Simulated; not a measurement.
# Band gap of MoSSe/MoSSe/MoSSe (multilayer of trigonal-prismatic sheets) from density functionals to GW, part 2 of 2

What gap does each level of theory give for MoSSe/MoSSe/MoSSe (multilayer of trigonal-prismatic sheets), and in what time?

Density functionals, hybrids and G0W0, plane waves, PAW. Known limits of the many-body steps: finite bands, screening cutoff and k mesh; no spin-orbit coupling in G0W0; screening cutoff under 40 eV in some runs.

So far. Step 4 (HSE06 on the 9×9×1 mesh): Over mesh and listed points the gap is 0.597 eV, from k = Γ to k = (0.333, 0.333, 0.000). The least direct gap found is 0.732 eV, at k = (0.333, 0.333, 0.000). HSE06 against PBE: 0.597 − 0.231 = +0.366 eV. The runs also differ in occupations, and the conduction bottom lies at another k point, so how much of this comes from the functional alone is not known. The program's warnings for this run: metallic iterate; xc potential rough in thin density.

In doubt: masses and optical values from hybrid runs of this build are listed as unsure (step 6), which bears on the screening that GW takes from such a start.

## Step 6: G0W0@HSE06, 9×9×1 mesh, 301 empty bands, screening to 42 eV, PAW set soft_1 files

This step: G0W0 on HSE06, plane waves, PAW; PAW set soft_1.

Contents of input.yaml:

```yaml
crystal:
  lattice:
    - [3.2134993904, 0.0, 0.0]
    - [-1.6067496952, 2.7829721071, 0.0]
    - [0.0, 0.0, 54.5]
  atoms:
    - { symbol: Mo, position: [0.3333333333, 0.6666666667, 0.3876923485] }
    - { symbol: S, position: [0.6666666667, 0.3333333333, 0.4158205254] }
    - { symbol: Se, position: [0.6666666667, 0.3333333333, 0.3563250647] }
    - { symbol: Mo, position: [0.6666666667, 0.3333333333, 0.5017292267] }
    - { symbol: S, position: [0.3333333333, 0.6666666667, 0.529844527] }
    - { symbol: Se, position: [0.3333333333, 0.6666666667, 0.4703934954] }
    - { symbol: Mo, position: [0.3333333333, 0.6666666667, 0.6155233242] }
    - { symbol: S, position: [0.6666666667, 0.3333333333, 0.6436749353] }
    - { symbol: Se, position: [0.6666666667, 0.3333333333, 0.5841645917] }
  periodic: [true, true, false]
kpoints:
  mp_grid: { grid: [9, 9, 1] }
hamiltonian:
  xc: hse06
  pseudopotentials: { kind: paw, paw: { folder: soft_1 } }
scf:
  occupations: { method: fixed }
gw:
  n_empty_bands: 301
  ecut_chi: 42
  qp_bands: [v3, c3]
  qp_kpoints: band_edges
  screening: { model: contour_deformation }
```

Run with:

```bash
$ dft run input.yaml --threads 2 --pin off --max-ram 73728MiB --backend cuda --events-out ev --progress --plain --runs-dir out --devices 1 --max-vram 13GiB
```

Numbers of over 12 decimals in the logs are rounded to 6 here.

What it wrote:

```text
GPUs: using 1 of 1 available (devices: 1).
[...]
GPU FFT provider: cuFFT
GPU libraries: cuBLAS 13.8.2, cuFFT 12.4.0, cuSOLVER 12.3.4
Crystal: 9 atoms, lattice volume = 487.398 Å³
Basis set: ecut = 420 eV, 9663 PW (Γ)
Bands: 65, of which v1, the nominal top of the filled ones, is band 54 counted from 1 (53 counted from 0)
Symmetry: 6 space group operations
[...]
k-points: 12 of 81 (time reversal used)
[...]
1    52     -6.4140   -18.9866     1.5895   -17.9458  0.7721    -5.8688    -5.8652  root
     1    53     -5.9228   -18.7747     1.6003   -17.7133  0.7684    -5.3874    -5.3839  root
[...]
11    54     -5.3319   -18.8080     0.7480   -18.6399  0.7626    -4.7555    -4.7520  root
    11    55     -4.5997   -15.9467    -3.1629   -19.9538  0.7586    -3.7435    -3.7555  root
    11    56     -3.8963   -15.9584    -3.1685   -19.9628  0.7622    -3.0495    -3.0605  root
    11    57     -3.3865   -12.3707    -3.7568   -16.7313  0.7704    -2.7757    -2.7827  root
[key lines of the parts left out:]
Free energy (F): -34000.407494 eV
Fermi energy:    -5.195950 eV
```

The job ended after 7 min (1 × NVIDIA H100 80GB HBM3 (shared by 6 runs) with 2 threads of AMD EPYC 7R13 (Zen 3), shared host; peak memory 7.2 GiB; 9.9 min of CPU time).

This step gave:

```yaml
bands_summed: 355
plane_waves_in_the_screening_matrix: 315
g0w0_gap_over_the_corrected_points: 0.8199 eV
k_of_the_valence_top: 0, 0, 0
k_of_the_conduction_bottom: 0.1111, 0.2222, 0
starting_gap_on_the_mesh: 0.5963 eV
z_at_the_valence_top: 0.7656
z_at_the_conduction_bottom: 0.7693
least_direct_g0w0_gap_over_the_corrected_points: 0.9965 eV
```

Over all 12 irreducible mesh points the G0W0 gap is 0.820 eV, from k = Γ to k = (0.111, 0.222, 0.000). The HSE06 gap of this run on the mesh is 0.596 eV. Other states bound it: the two that bound the G0W0 gap lie 0.739 eV apart in HSE06, so state for state the correction is 0.820 − 0.739 = +0.081 eV, while gap against gap it is 0.820 − 0.596 = +0.224 eV. G0W0@HSE06 against G0W0@PBE with 702 bands: 0.820 − 0.738 = +0.082 eV. The runs also differ in empty bands (648 and 301) and screening cutoff (eV) (70.0 and 42), so how much of this comes from the start alone is not known. The program's warnings for this run: metallic iterate.

## Step 7: The ladder

Each gap is the least one over the points named; times are wall times on shared hosts, not benchmarks. A G0W0 time includes the run's own self-consistent start. Runs with listed points see these and the mesh alone, so an edge that moves elsewhere is missed. Rows marked * are further runs, not shown as steps, whose inputs differ from the G0W0 step on the same start in the columns given; solver thresholds can differ too.

| level | mesh | files, cutoff | bands summed, screening | points | gap (eV) | valence top | conduction bottom | least direct gap (eV) | time |
| --- | --- | --- | --- | --- | --- | --- | --- | --- | --- |
| PBE | 9×9×1 | soft_1 PAW, 420 eV | - | mesh and path | 0.231 | Γ | (0.167, 0.167, 0.000) | 0.422 | 8.8 s |
| PBE+SOC | 9×9×1 | soft_1 PAW, 420 eV | - | mesh and listed points | 0.215 | Γ | (0.167, 0.167, 0.000) | 0.329 | 16 s |
| HSE06 | 9×9×1 | soft_1 PAW, 420 eV | - | mesh and listed points | 0.597 | Γ | (0.333, 0.333, 0.000) | 0.732 | 2.2 min |
| G0W0@PBE* | 9×9×1 | soft_1 PAW, 420 eV | 313, 38 eV | all 12 irreducible mesh points | 0.692 | Γ | (0.111, 0.222, 0.000) | 0.964 | 55 s |
| G0W0@PBE | 9×9×1 | soft_1 PAW, 420 eV | 702, 70 eV | all 12 irreducible mesh points | 0.738 | Γ | (0.111, 0.222, 0.000) | 0.950 | 4.9 min |
| G0W0@HSE06 | 9×9×1 | soft_1 PAW, 420 eV | 355, 42 eV | all 12 irreducible mesh points | 0.820 | Γ | (0.111, 0.222, 0.000) | 0.997 | 7 min |

## Step 8: Results

```
PBE, over mesh and path                                          : 0.231 eV
PBE+SOC, over mesh and listed points                             : 0.215 eV
HSE06, over mesh and listed points                               : 0.597 eV
G0W0@PBE (702 bands, 9×9×1), over all 12 irreducible mesh points : 0.738 eV
G0W0@HSE06, over all 12 irreducible mesh points                  : 0.820 eV
known limits                                                     : finite bands, screening cutoff and k mesh; no spin-orbit coupling in G0W0; screening cutoff under 40 eV in some runs
```

**Reading.** The rows run from 0.215 eV (PBE+SOC) to 0.820 eV (G0W0@HSE06). They differ in bands and screening cutoff of G0W0 and the points over which the gap was sought as well as in level, so only pairs that share these are like for like. PBE+SOC against PBE: 0.215 − 0.231 = −0.016 eV, with the same mesh, set of files (read in its fully relativistic form for the spin-orbit run) and cutoff, and both edges at the same k points. The spin-orbit run sees mesh and listed points alone, so its gap is an upper bound: the coupling can move an edge off these points, the more so as this crystal has no centre of inversion, and the change over the zone, its sign included where it is small, is not known. G0W0@PBE (702 bands, 9×9×1) moves the gap of its own start on the mesh by 0.738 − 0.239 = +0.499 eV, with other states at the edges (they lie 0.294 eV apart at the start). Over mesh and path, PBE puts the conduction bottom at k = (0.167, 0.167, 0.000), where no G0W0 correction was computed. The G0W0 gap over the whole zone is therefore not known from this run; at its settings it can only be equal to or under the 0.738 eV found, and no correction is carried over from another point. For the start itself the gap is 0.231 eV over mesh and path and 0.239 eV on the mesh of the G0W0 run, in runs that differ in occupations. G0W0@HSE06 moves the gap of its own start on the mesh by 0.820 − 0.596 = +0.224 eV, with other states at the edges (they lie 0.739 eV apart at the start). Both edges that HSE06 shows over mesh and listed points lie at k points where levels were corrected. G0W0 has the conduction bottom at another k point than that. Levels at other points were not corrected, so a lower G0W0 gap elsewhere in the zone is not ruled out. What spin-orbit coupling does to the G0W0 levels was not computed, so no sum with the G0W0 gap is formed. For G0W0@PBE: from 313 bands and 38 eV to 702 bands and 70 eV the gap moves by 0.738 − 0.692 = +0.046 eV; bands and screening cutoff rise together, so their parts are not told apart. Two runs can't test a law of convergence, so the limit is not known. The other G0W0 rows are shown at one basis each (355 bands), so their distance from the limit is not known here. For G0W0@PBE (702 bands, 9×9×1): the program's warnings for this run: metallic iterate. For G0W0@HSE06: the program's warnings for this run: metallic iterate. For the further run with 313 bands on the 9×9×1 mesh, the program warns: metallic iterate. The G0W0 runs are scalar-relativistic. No pair of G0W0 runs that differ in the mesh alone is shown (9×9×1 is a supercell whose nearest images lie 29 Å apart), so the error from the mesh is not known here. G0W0 is shown with one set of atomic data (soft_1 PAW), so the error from the files is not known here. A screening cutoff under 40 eV is crude: G0W0@PBE with 313 bands at 38 eV.

[Paths, hosts, dates, memory and timing lines, banners, echoed tables and standing remarks are left out of the program output.]

[Logs are printed without paths, hosts, clocks, repeated set-up lines and the standing remarks that a program may print on its own settings, such as how far it seeks lower states.]

[Runs of the session that timed out or met a known fault of the program may be left out.]

[Cells called generated may have been cut or substituted from an entry of the Crystallography Open Database or the Materials Project.]

[Hosts, paths, dates, database ids (printed as entryN), source tags and the programs' standing remarks are cut or masked in the printed files.]
